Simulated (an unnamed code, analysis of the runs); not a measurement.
# Scatterers in a linear Ni chain, part 4 of 6

Which defect blocks the current most, and in which spin?

unnamed code; DFT PBE, plane waves, PAW; relaxation of a chain's period (the session's first sound run).

So far, conductance of the junction (G₀): step 5 (transmission, 15 atoms) 1.05. Also absolute moment (μB): step 2 (relaxing the period) 1.19; step 3 (channels of the lead, other starting moments, k-mesh 1×1×37) 1.18.

## Step 7: Relaxing the junction, 14 atoms

This step: DFT PBE, plane waves, PAW; relaxation of a junction in a chain, ends held (unnamed code).

System of this step: linear Ni chain, two Ni replaced by Si, 3 periods apart. The cell holds 14 atoms: 12 Ni and 2 Si. Its edges and angles: a = 7.500 Å, b = 7.500 Å, c = 30.050 Å, α = 90.0°, β = 90.0°, γ = 90.0°. Regions: held atoms, 8 atoms (8 Ni); free atoms, 6 atoms (4 Ni and 2 Si). Vacuum lies along a and b. The structure's axis is c.

6 atoms at the defect are free to relax, while 8 stay where the perfect chain has them, so that the ends still repeat as a lead.

The input, input.yaml:

```yaml
crystal:
  lattice:
    - [7.5, 0.0, 0.0]
    - [0.0, 7.5, 0.0]
    - [0.0, 0.0, 30.0496085856]
  atoms:
    - { symbol: Ni, position: [0.5, 0.5, 0.0], spin: 1.11 }
    - { symbol: Ni, position: [0.5, 0.5, 0.072541018], spin: 1.11 }
    - { symbol: Ni, position: [0.5, 0.5, 0.145082035], spin: 1.11 }
    - { symbol: Ni, position: [0.5, 0.5, 0.217623053], spin: 1.11 }
    - { symbol: Ni, position: [0.5, 0.5, 0.29016407], spin: 1.11 }
    - { symbol: Ni, position: [0.5, 0.5, 0.362705088], spin: 1.11 }
    - { symbol: Si, position: [0.5, 0.5, 0.431352544] }
    - { symbol: Ni, position: [0.5, 0.5, 0.5], spin: 1.11 }
    - { symbol: Ni, position: [0.5, 0.5, 0.572541018], spin: 1.11 }
    - { symbol: Si, position: [0.5, 0.5, 0.641188474] }
    - { symbol: Ni, position: [0.5, 0.5, 0.70983593], spin: 1.11 }
    - { symbol: Ni, position: [0.5, 0.5, 0.782376947], spin: 1.11 }
    - { symbol: Ni, position: [0.5, 0.5, 0.854917965], spin: 1.11 }
    - { symbol: Ni, position: [0.5, 0.5, 0.927458982], spin: 1.11 }
magnetization:
  spin_polarized: true
kpoints:
  mp_grid: { grid: [1, 1, 2] }
scf:
  occupations: { method: fermi_dirac, width: 0.05 }
hamiltonian:
  xc: pbe
relax:
  constraints: [{ sites: [0, 1, 2, 3, 10, 11, 12, 13] }]
  f_tol: 0.03
  max_steps: 40
```

On the command line:

```console
> dft run input.yaml --threads 4 --pin off --max-ram 8192MiB --backend cpu --events-out ev --progress --plain --runs-dir out
```

Numbers of over 12 decimals in the logs are rounded to 6 here.

Output:

```text
Warning: crystal.symmetry: narrowed to the stabiliser of the relax constraints — unitary ops 16 → 8; lowered at sites 4, 5, 10, 11 (the operations that carried what is held of a site onto what its image site leaves free; the constrained walk keeps no symmetry that its constraints do not admit)
[...]
Crystal: 14 atoms, lattice volume = 1690.290 Å³
Basis set: ecut = 420 eV, 33085 PW (Γ), exchange–correlation on 108×108×432 points (8 copies of the dense FFT grid, shifted against one another)
Bands: 143, of which v1, the nominal top of the filled ones, is band 112 counted from 1 (111 counted from 0)
Symmetry: 8 space group operations
k-points: 2
[...]
Starting moments: Σ|m| = 13.32 μB on 12 of 14 sites
[...]
SCF iter   1: F=—  HF=-71294.886100 eV  |F-HF|=—  |Δ(HF+E_count)|=         —  Δρ=2.43e-2 (↑2.43e-2 ↓1.89e-2)  dr2=2.74e1  dr2_m=9.81e-1  M=12.949 μB ∫|m|=14.045 μB  β_m=0.30  ethr=3.10e-3  ⟨swp⟩=7.8  Hψ=2523  notcnv=0  defer=6
[...]
SCF iter  23: F=-71312.862126 eV  HF=-71312.862145 eV  |F-HF|=1.88e-5  |Δ(HF+E_count)|=   1.93e-7  Δρ=2.59e-5 (↑2.34e-6 ↓2.59e-5)  dr2=2.00e-5  dr2_m=2.55e-6  M=10.198 μB ∫|m|=11.158 μB  ethr=5.58e-9  ⟨swp⟩=2.0  Hψ=1577  notcnv=0
[...]
SCF 1 converged in 23 iterations: F = -71312.862126 eV  dr2 = 2.00e-5
[...]
relax step   1: F+E_penalty+E_count = -71312.86212629 eV  Δ(F+E_penalty+E_count) = +0.000e0 eV  max|allowed force component| = 8.792e-1 eV/Å  Δτ_max = 0.0000 Å  (23 SCF iters, dr2 threshold 2.25e-5 eV, accepted)
[...]
SCF iter   8: F=-71312.895246 eV  HF=-71312.895265 eV  |F-HF|=1.82e-5  |Δ(HF+E_count)|=   1.04e-6  Δρ=2.80e-5 (↑3.14e-6 ↓2.80e-5)  dr2=1.96e-5  dr2_m=2.88e-6  M=10.167 μB ∫|m|=11.094 μB  ethr=2.02e-9  ⟨swp⟩=1.5  Hψ=1538  notcnv=0
SCF 2 converged in 8 iterations: F = -71312.895246 eV  dr2 = 1.96e-5
relax step   2: F+E_penalty+E_count = -71312.89524649 eV  Δ(F+E_penalty+E_count) = -3.312e-2 eV  max|allowed force component| = 5.584e-1 eV/Å  Δτ_max = 0.0198 Å  (8 SCF iters, dr2 threshold 4.83e-5 eV, accepted)
SCF iter   1: F=—  HF=-71312.926003 eV  |F-HF|=—  |Δ(HF+E_count)|=         —  Δρ=2.36e-3 (↑1.52e-3 ↓2.36e-3)  dr2=1.14e-1  dr2_m=2.66e-2  M=10.078 μB ∫|m|=11.005 μB  β_m=0.30  ethr=4.90e-4  ⟨swp⟩=4.8  Hψ=1302  notcnv=0  defer=50
[...]
SCF iter   9: F=-71312.920079 eV  HF=-71312.920086 eV  |F-HF|=7.43e-6  |Δ(HF+E_count)|=   1.11e-6  Δρ=1.97e-5 (↑2.74e-6 ↓1.97e-5)  dr2=8.35e-6  dr2_m=1.33e-6  M=10.117 μB ∫|m|=11.000 μB  ethr=4.17e-9  ⟨swp⟩=2.0  Hψ=1606  notcnv=0
SCF 3 converged in 9 iterations: F = -71312.920079 eV  dr2 = 8.35e-6
relax step   3: F+E_penalty+E_count = -71312.92007862 eV  Δ(F+E_penalty+E_count) = -2.483e-2 eV  max|allowed force component| = 5.864e-2 eV/Å  Δτ_max = 0.0422 Å  (9 SCF iters, dr2 threshold 1.95e-5 eV, accepted)
SCF iter   1: F=—  HF=-71312.920869 eV  |F-HF|=—  |Δ(HF+E_count)|=         —  Δρ=3.05e-4 (↑1.87e-4 ↓3.05e-4)  dr2=1.75e-3  dr2_m=4.59e-4  M=10.106 μB ∫|m|=10.991 μB  β_m=0.65  ethr=7.28e-6  ⟨swp⟩=2.2  Hψ=1027  notcnv=0  defer=52
[...]
SCF iter  11: F=-71312.920379 eV  HF=-71312.920379 eV  |F-HF|=3.43e-8  |Δ(HF+E_count)|=   1.08e-9  Δρ=1.42e-6 (↑2.65e-7 ↓1.42e-6)  dr2=3.84e-8  dr2_m=7.95e-9  M=10.112 μB ∫|m|=10.992 μB  ethr=1.33e-11  ⟨swp⟩=2.0  Hψ=1545  notcnv=0
SCF 4 converged in 11 iterations: F = -71312.920379 eV  dr2 = 3.84e-8
relax step   4: F+E_penalty+E_count = -71312.92037899 eV  Δ(F+E_penalty+E_count) = -3.004e-4 eV  max|allowed force component| = 9.166e-3 eV/Å  Δτ_max = 0.0056 Å  (11 SCF iters, accepted)
SCF converged after 11 iterations
Magnetization: 10.1123 μB (117.0562 up, 106.9438 down)
Absolute magnetization: 10.9935 μB (∫|ρ↑−ρ↓|, with the PAW one-centre terms)
[...]
Per-site moments (μB) at R_I (Å): [(1.092040, 0.899180), (1.089720, 0.899180), (1.123454, 0.899180), (1.083740, 0.877494), (1.011937, 0.877494), (0.332955, 0.841957), (-0.025253, 0.838868), (0.275135, 0.838868), (0.274020, 0.839055), (-0.027856, 0.839055), (0.357142, 0.843330), (1.009587, 0.899180), (1.086530, 0.899180), (1.127504, 0.899180)]
Free energy (F): -71312.920379 eV
[...]
Internal energy: -71312.653563 eV  (E = F + TS)
E sigma→0 (E₀):  -71312.786971 eV
Entropy (-TS):   -0.266816 eV (-19.058 meV/atom)
Fermi energy:    -2.794789 eV
[...]
--- Forces (eV/Å), atoms counted from 1 ---
  atom   1  Ni    -0.00000000     0.00000000    -0.15168498
  atom   2  Ni     0.00000000     0.00000000     0.12006069
  atom   3  Ni     0.00000000    -0.00000000     0.21000140
  atom   4  Ni    -0.00000000    -0.00000000    -0.57457559
  atom   5  Ni    -0.00000000    -0.00000000    -0.00284663
  atom   6  Ni    -0.00000000    -0.00000000    -0.00913253
  atom   7  Si     0.00000000     0.00000000     0.00916641
  atom   8  Ni    -0.00000000    -0.00000000    -0.00140942
  atom   9  Ni     0.00000000     0.00000000     0.00222590
  atom  10  Si    -0.00000000     0.00000000    -0.00299610
  atom  11  Ni    -0.00000000     0.00000000    -0.19430910
  atom  12  Ni     0.00000000     0.00000000     0.55359946
  atom  13  Ni     0.00000000     0.00000000     0.23396319
  atom  14  Ni    -0.00000000     0.00000000    -0.19206271
  max |Σ_I F_I| component: 6.75e-9 eV/Å
--- Relaxed structure (4 steps of the walk, 4 accepted, 0 SCFs on fresh bases) ---
  F+E_penalty+E_count = -71312.92037899 eV   max|allowed force component| = 9.166e-3 eV/Å
  atoms:
    - { symbol: Ni, position: [0.5, 0.5, -1.428571472426667e-10] }
    - { symbol: Ni, position: [0.5, 0.5, 0.072541] }
    - { symbol: Ni, position: [0.5, 0.5, 0.145082] }
    - { symbol: Ni, position: [0.5, 0.5, 0.217623] }
    - { symbol: Ni, position: [0.5, 0.5, 0.288415] }
    - { symbol: Ni, position: [0.5, 0.5, 0.362150] }
    - { symbol: Si, position: [0.5, 0.5, 0.430075] }
    - { symbol: Ni, position: [0.5, 0.5, 0.497750] }
    - { symbol: Ni, position: [0.5, 0.5, 0.574110] }
    - { symbol: Si, position: [0.5, 0.5, 0.641801] }
    - { symbol: Ni, position: [0.5, 0.5, 0.709836] }
    - { symbol: Ni, position: [0.5, 0.5, 0.782377] }
    - { symbol: Ni, position: [0.5, 0.5, 0.854918] }
    - { symbol: Ni, position: [0.5, 0.5, 0.927459] }
```

Wall time 1.8 min (4 threads of Arm Neoverse V1, shared host); peak memory 3.8 GiB.

Relaxation path:

| step | energy less that of the first step (eV) | largest force component (eV/Å) |
| --- | --- | --- |
| 1 | 0.0000 | 0.8792 |
| 2 | -0.0331 | 0.5584 |
| 3 | -0.0580 | 0.0586 |
| 4 | -0.0583 | 0.0092 |

The atoms that moved most (Å):

| atom | dx | dy | dz | length |
| --- | --- | --- | --- | --- |
| Ni8 | 0.000 | 0.000 | -0.068 | 0.068 |
| Ni5 | 0.000 | 0.000 | -0.053 | 0.053 |
| Ni9 | 0.000 | 0.000 | 0.047 | 0.047 |
| Si7 | 0.000 | 0.000 | -0.038 | 0.038 |
| Si10 | 0.000 | 0.000 | 0.018 | 0.018 |
| Ni6 | 0.000 | 0.000 | -0.017 | 0.017 |

This step gave:

```
energy at zero smearing : -71312.7870 eV
total moment            : 10.11 μB
absolute moment         : 10.99 μB
```

Site moment by atom:

| atom | site moment (μB) |
| --- | --- |
| Ni1 | 1.09 |
| Ni2 | 1.09 |
| Ni3 | 1.12 |
| Ni4 | 1.08 |
| Ni5 | 1.01 |
| Ni6 | 0.33 |
| Si7 | -0.03 |
| Ni8 | 0.28 |
| Ni9 | 0.27 |
| Si10 | -0.03 |
| Ni11 | 0.36 |
| Ni12 | 1.01 |
| Ni13 | 1.09 |
| Ni14 | 1.13 |

The largest force component on a free atom ends at 0.009 eV/Å, under the limit of 0.03. The first Si ends nearest to Ni at 2.03 Å and Ni at 2.04 Å.

## Step 8: Transmission, 14 atoms

This step: DFT PBE, plane waves, PAW; transmission of a junction in a chain (unnamed code).

The transmission is computed for this geometry in the same way.

The input, input.yaml:

```yaml
crystal:
  lattice:
    - [7.5, 0.0, 0.0]
    - [0.0, 7.5, 0.0]
    - [0.0, 0.0, 30.0496085856]
  atoms:
    - { symbol: Ni, position: [0.5, 0.5, -1.0e-10], spin: 1.11 }
    - { symbol: Ni, position: [0.5, 0.5, 0.0725410179], spin: 1.11 }
    - { symbol: Ni, position: [0.5, 0.5, 0.1450820354], spin: 1.11 }
    - { symbol: Ni, position: [0.5, 0.5, 0.2176230529], spin: 1.11 }
    - { symbol: Ni, position: [0.5, 0.5, 0.2884145695], spin: 1.01 }
    - { symbol: Ni, position: [0.5, 0.5, 0.3621501219], spin: 0.33 }
    - { symbol: Si, position: [0.5, 0.5, 0.4300747384] }
    - { symbol: Ni, position: [0.5, 0.5, 0.497750181], spin: 0.28 }
    - { symbol: Ni, position: [0.5, 0.5, 0.5741100767], spin: 0.27 }
    - { symbol: Si, position: [0.5, 0.5, 0.6418005919] }
    - { symbol: Ni, position: [0.5, 0.5, 0.7098359299], spin: 1.11 }
    - { symbol: Ni, position: [0.5, 0.5, 0.7823769474], spin: 1.11 }
    - { symbol: Ni, position: [0.5, 0.5, 0.8549179649], spin: 1.11 }
    - { symbol: Ni, position: [0.5, 0.5, 0.9274589824], spin: 1.11 }
magnetization:
  spin_polarized: true
kpoints:
  mp_grid: { grid: [1, 1, 4] }
scf:
  occupations: { method: fermi_dirac, width: 0.05 }
hamiltonian:
  xc: pbe
output:
  transmission:
    e_range: [-2, 2]
    de: 0.035
    kmesh: [1, 1]
    reduced_basis: true
    leads: [[13, 0]]
  dos: { projected: true, e_range: [-4, 3] }
  write_potential: true
  write_density: true
  volumetric_format: npy
```

Output:

```text
[...]
Crystal: 14 atoms, lattice volume = 1690.290 Å³
Basis set: ecut = 420 eV, 33085 PW (Γ)
Bands: 141, of which v1, the nominal top of the filled ones, is band 112 counted from 1 (111 counted from 0)
Symmetry: 8 space group operations
[...]
k-points: 3 of 4 (time reversal used)
[...]
Starting moments: Σ|m| = 10.77 μB on 12 of 14 sites
[...]
SCF iter   1: F=—  HF=-71294.792973 eV  |F-HF|=—  |Δ(HF+E_count)|=         —  Δρ=2.94e-2 (↑2.94e-2 ↓1.58e-2)  dr2=2.62e1  dr2_m=2.01e0  M=12.267 μB ∫|m|=12.805 μB  β_m=0.30  ethr=3.10e-3  ⟨swp⟩=8.0  Hψ=3792  notcnv=0
[...]
SCF iter  33: F=-71312.929235 eV  HF=-71312.929235 eV  |F-HF|=1.56e-8  |Δ(HF+E_count)|=  8.29e-10  Δρ=8.33e-7 (↑1.49e-7 ↓8.33e-7)  dr2=1.71e-8  dr2_m=2.26e-9  M=10.039 μB ∫|m|=10.994 μB  ethr=1.10e-11  ⟨swp⟩=12.0  Hψ=3807  notcnv=0
SCF 1 converged in 33 iterations: F = -71312.929235 eV  dr2 = 1.71e-8
[...]
transmission: 76 of 456 steps passed
transmission: 114 of 456 steps passed
[...]
transmission: 456 of 456 steps passed
Symmetry: 4 space group operations
[...]
SCF iter   3: F=—  HF=-71312.929157 eV  |F-HF|=—  |Δ(HF+E_count)|=   3.58e-2  Δρ=7.63e-4 (↑1.15e-4 ↓7.63e-4)  dr2=3.00e-2  dr2_m=2.25e-3  M=10.044 μB ∫|m|=10.997 μB  ethr=4.46e-7  ⟨swp⟩=1.0  Hψ=2418  notcnv=0
[...]
SCF converged after 33 iterations
Magnetization: 10.0389 μB (117.0194 up, 106.9806 down)
Absolute magnetization: 10.9955 μB (∫|ρ↑−ρ↓|, with the PAW one-centre terms)
[...]
Per-site moments (μB) at R_I (Å): [(1.091810, 0.899180), (1.089538, 0.899180), (1.121974, 0.899180), (1.083945, 0.877494), (1.009778, 0.877494), (0.336386, 0.841957), (-0.027733, 0.838868), (0.274325, 0.838868), (0.273135, 0.839055), (-0.030325, 0.839055), (0.360559, 0.843330), (1.007322, 0.899180), (1.086665, 0.899180), (1.126102, 0.899180)]
Free energy (F): -71312.929235 eV
[...]
Internal energy: -71312.667857 eV  (E = F + TS)
E sigma→0 (E₀):  -71312.798546 eV
Entropy (-TS):   -0.261378 eV (-18.670 meV/atom)
Fermi energy:    -2.797562 eV
[...]
--- Band table (eV; the first three rows and the last of 6) ---
  k-point 0 ↑: bands = [... 108 lower, -3.5207, -3.4872, -3.3852, -3.3496, -3.3199, -3.2972, -3.2924, -3.1473, ... 25 higher]
  k-point 1 ↑: bands = [... 108 lower, -3.5162, -3.4872, -3.3852, -3.3496, -3.3398, -3.3199, -3.2924, -3.1473, ... 25 higher]
  k-point 2 ↑: bands = [... 108 lower, -3.4998, -3.4872, -3.3852, -3.3696, -3.3496, -3.3199, -3.2924, -3.1473, ... 25 higher]
  k-point 2 ↓: bands = [... 108 lower, -2.7230, -2.6994, -2.6582, -2.6294, -2.6294, -2.5993, -2.5216, -2.4241, ... 25 higher]
--- Transmission ---
  basis      : 497 plane waves across, 38 finite elements along
  points     : 1, standing for a mesh of 1 x 1
[...]
filled         : 30.5 meV over the level at which it is neutral
    channels       : 1.000000e0 up, 5.000000e0 down
[...]
junction   : crystal 0 to crystal 0, -0.40 to 27.47 Å
    transmission   : 7.594243e-1 up, 1.021849e0 down
[...]
conductance    : 1.2393e14 S/m² at 300 K (1.2360e14 on every other energy)
[...]
resistance     : 3.1993e-3 Ω µm² beyond half of each lead's own
```

Elapsed: 5.7 min, on 4 threads; peak memory 4.8 GiB; 21 min of CPU time.

This step gave:

| Quantity | Value |
| --- | --- |
| energy at zero smearing | -71312.7985 eV |
| total moment | 10.04 μB |
| absolute moment | 11.00 μB |
| transmission at the energy nearest the Fermi level, spin up | 0.7594 |
| transmission at the energy nearest the Fermi level, spin down | 1.022 |
| step of the lead's Hamiltonian | 25.1 meV |
| conductance of the junction | 0.8997 G₀ |

Transmission against energy, zero at the Fermi level:

| energy (eV) | spin up | spin down |
| --- | --- | --- |
| -2.000 | 2.48 | 0.551 |
| -1.965 | 2.59 | 0.554 |
| -1.790 | 1.92 | 2.32 |
| -1.615 | 1.96 | 2.36 |
| -1.405 | 2.03 | 2.56 |
| -1.265 | 2.92 | 2.46 |
| -1.195 | 2.65 | 2.47 |
| -0.985 | 1.69 | 2.98 |
| -0.810 | 0.421 | 1.59 |
| -0.705 | 0.450 | 0.631 |
| -0.600 | 0.0455 | 0.326 |
| -0.390 | 0.490 | 0.234 |
| -0.250 | 0.998 | 0.718 |
| -0.215 | 0.964 | 0.906 |
| -0.110 | 0.826 | 1.09 |
| -0.005 | 0.759 | 1.02 |
| 0.205 | 0.781 | 1.07 |
| 0.415 | 0.896 | 1.07 |
| 0.590 | 0.986 | 1.02 |
| 0.660 | 1.000 | 1.000 |
| 0.800 | 0.964 | 0.971 |
| 1.010 | 0.770 | 0.790 |
| 1.185 | 0.577 | 0.588 |
| 1.395 | 0.394 | 0.397 |
| 1.605 | 0.274 | 0.275 |
| 1.815 | 0.197 | 0.199 |

Table of open channels of the lead by energy, zero at the Fermi level:

| energy (eV) | spin up | spin down |
| --- | --- | --- |
| -2.00 | 3 | 1 |
| -1.90 | 3 | 3 |
| -1.79 | 4 | 3 |
| -1.69 | 5 | 3 |
| -1.58 | 5 | 3 |
| -1.48 | 5 | 3 |
| -1.37 | 6 | 3 |
| -1.23 | 6 | 4 |
| -1.12 | 5 | 4 |
| -1.02 | 5 | 4 |
| -0.92 | 5 | 4 |
| -0.81 | 4 | 4 |
| -0.70 | 1 | 5 |
| -0.60 | 1 | 5 |
| -0.49 | 1 | 6 |
| -0.39 | 1 | 6 |
| -0.28 | 1 | 6 |
| -0.18 | 1 | 6 |
| -0.07 | 1 | 5 |
| -0.01 | 1 | 5 |
| 0.07 | 1 | 5 |
| 0.17 | 1 | 4 |
| 0.28 | 1 | 4 |
| 0.38 | 1 | 3 |
| 0.48 | 1 | 3 |
| 0.59 | 1 | 3 |
| 0.69 | 1 | 1 |
| 0.80 | 1 | 1 |
| 0.91 | 1 | 1 |
| 1.01 | 1 | 1 |
| 1.11 | 1 | 1 |
| 1.22 | 1 | 1 |
| 1.36 | 1 | 1 |
| 1.47 | 1 | 1 |
| 1.57 | 1 | 1 |
| 1.68 | 1 | 1 |
| 1.78 | 1 | 1 |
| 1.89 | 1 | 1 |
| 1.99 | 1 | 1 |

Projected DOS an atom over height of the atomic layer and energy from the Fermi level. Layers: Ni Ni Ni Ni Ni Si Ni Ni Si Ni Ni Ni Ni Ni (hydrogen named only where alone); broadened by a Gaussian of 0.15 eV, since few k-points sample the long cell.

Values in states/eV, 22 rows by 14 columns, each cell a mean:
```
0.06 0.13 0.16 0.15 0.53 2.76 0.85 0.85 2.74 0.52 0.16 0.15 0.13 0.06
0.20 0.08 0.23 0.32 0.53 2.82 0.77 0.77 2.82 0.52 0.33 0.23 0.08 0.19
0.34 0.23 0.37 0.48 0.80 3.45 0.55 0.56 3.47 0.80 0.50 0.37 0.23 0.33
1.07 0.82 0.66 0.49 0.47 1.74 0.37 0.37 1.75 0.48 0.47 0.64 0.80 1.06
1.94 1.67 1.71 1.27 0.47 0.55 0.41 0.41 0.54 0.50 1.26 1.70 1.65 1.92
2.14 2.41 2.70 2.69 1.45 0.46 1.64 1.65 0.45 1.42 2.69 2.78 2.45 2.17
3.17 2.92 2.99 3.24 4.03 0.47 4.90 4.91 0.48 3.67 3.22 3.23 2.89 3.19
3.52 3.45 3.38 3.44 6.23 0.37 6.85 6.86 0.38 5.70 3.47 3.55 3.47 3.49
3.79 4.09 3.36 4.31 6.83 0.36 6.12 6.21 0.36 6.98 4.49 3.34 4.03 3.71
4.54 4.32 4.08 4.57 4.68 0.60 4.75 4.65 0.65 5.17 4.65 4.22 4.15 4.64
4.50 4.63 4.62 4.47 2.69 0.84 3.22 3.04 0.93 2.62 4.48 4.81 4.63 4.57
4.73 4.70 5.01 4.08 2.46 0.95 2.33 2.51 0.94 2.21 3.91 5.20 4.78 4.59
4.22 4.01 4.02 3.97 2.79 0.99 2.42 2.51 0.90 2.54 4.01 3.98 4.32 4.18
3.06 2.86 3.08 3.46 2.96 1.30 3.26 3.17 1.25 3.09 3.48 2.73 2.74 3.14
1.13 1.52 1.13 1.89 1.91 0.83 1.89 1.89 0.86 2.15 1.88 1.07 1.27 1.25
1.24 1.10 0.70 1.48 0.74 0.37 0.39 0.42 0.41 1.04 1.75 0.91 0.98 1.10
1.42 0.93 1.36 1.33 0.39 0.31 0.23 0.26 0.34 0.49 1.38 1.58 1.05 1.32
1.19 1.72 2.12 0.99 0.36 0.35 0.24 0.19 0.29 0.33 0.74 1.72 1.94 1.30
0.75 0.99 1.01 0.49 0.38 0.42 0.33 0.25 0.34 0.33 0.40 0.76 0.91 0.71
0.42 0.44 0.40 0.37 0.39 0.40 0.37 0.35 0.38 0.37 0.33 0.43 0.53 0.44
0.57 0.53 0.51 0.53 0.47 0.42 0.45 0.48 0.47 0.54 0.56 0.50 0.55 0.58
0.64 0.51 0.56 0.65 0.51 0.42 0.47 0.52 0.48 0.60 0.63 0.42 0.45 0.63
```
Columns: height of the atomic layer (Å) from 2.18 to 30.0 (not evenly spaced); rows upwards: energy from the Fermi level (eV) from -3.98 to 1.47.

The conductance is 0.900 G₀, with 1 spin-up and 5 spin-down channels open in the lead. The lead's Hamiltonian steps by 25.1 meV, which the program calls too much for a lead.

## Step 9: Landauer integrals, 14 atoms

This step: Landauer integrals over the computed T(E), interpolated linearly between its energies (analysis of the runs above).

This step gave:

- conductance at 300 K, interpolated from T(E): 0.8949 G₀
- thermopower at 300 K: 3.006 μV/K
- Lorenz number over L0: 1.015
- spin polarisation of the transmission: -14.68 %

T(E) held rigid; rough near sharp steps of T(E). The conductance at 300 K by shift of the leads' level:

| shift of the leads' level (eV) | conductance at 300 K (G₀) |
| --- | --- |
| -1.65 | 2.15 |
| -1.55 | 2.20 |
| -1.45 | 2.26 |
| -1.40 | 2.33 |
| -1.30 | 2.56 |
| -1.20 | 2.55 |
| -1.10 | 2.36 |
| -1.05 | 2.32 |
| -0.95 | 2.18 |
| -0.85 | 1.45 |
| -0.75 | 0.646 |
| -0.65 | 0.294 |
| -0.60 | 0.209 |
| -0.50 | 0.195 |
| -0.40 | 0.359 |
| -0.30 | 0.686 |
| -0.20 | 0.926 |
| -0.15 | 0.959 |
| -0.05 | 0.919 |
| 0.05 | 0.883 |
| 0.15 | 0.901 |
| 0.20 | 0.921 |
| 0.30 | 0.951 |
| 0.40 | 0.969 |
| 0.50 | 0.997 |
| 0.60 | 1.00 |
| 0.65 | 0.998 |
| 0.75 | 0.983 |
| 0.85 | 0.931 |
| 0.95 | 0.843 |
| 1.05 | 0.734 |
| 1.10 | 0.677 |
| 1.20 | 0.568 |
| 1.30 | 0.473 |
| 1.40 | 0.394 |
| 1.45 | 0.360 |
| 1.55 | 0.302 |
| 1.65 | 0.256 |

T(E) held rigid; rough near sharp steps of T(E). The thermopower at 300 K by shift of the leads' level:

| shift of the leads' level (eV) | thermopower at 300 K (μV/K) |
| --- | --- |
| -1.6 | -1.70 |
| -1.4 | -5.68 |
| -1.2 | 5.18 |
| -1.0 | 4.05 |
| -0.8 | 61.6 |
| -0.6 | 37.8 |
| -0.4 | -54.0 |
| -0.2 | -10.1 |
| 0.0 | 3.01 |
| 0.2 | -3.00 |
| 0.4 | -2.20 |
| 0.6 | 0.270 |
| 0.8 | 3.95 |
| 1.0 | 10.1 |
| 1.2 | 13.2 |
| 1.4 | 13.3 |
| 1.6 | 12.2 |

The two levels move by half the bias each and T(E) is held rigid. Current from the zero-bias T(E) against bias:

| bias (V) | current from the zero-bias T(E) (μA) |
| --- | --- |
| 0.000 | 0 |
| 0.100 | 6.95 |
| 0.200 | 14.0 |
| 0.300 | 21.1 |
| 0.400 | 28.3 |
| 0.500 | 35.4 |
| 0.600 | 42.0 |
| 0.700 | 48.0 |
| 0.800 | 53.4 |
| 0.900 | 58.4 |
| 1.000 | 63.1 |
| 1.100 | 67.7 |
| 1.200 | 72.3 |
| 1.300 | 77.1 |
| 1.400 | 82.4 |
| 1.500 | 88.4 |
| 1.600 | 95.2 |
| 1.700 | 104 |
| 1.800 | 114 |
| 1.900 | 125 |
| 2.000 | 137 |

The thermopower is 3.01 μV/K. The Lorenz ratio is 1.02, where the Wiedemann-Franz law gives 1. Moving the level by up to 0.1 eV either way gives -1.5 to 4.1 μV/K.

(Continued in part 5 of 6.)

[Logs are printed without paths, hosts, clocks, repeated set-up lines and the standing remarks that a program may print on its own settings, such as how far it seeks lower states.]

[Hosts, paths, dates, database ids (printed as entryN), source tags and the programs' standing remarks are cut or masked in the printed files.]
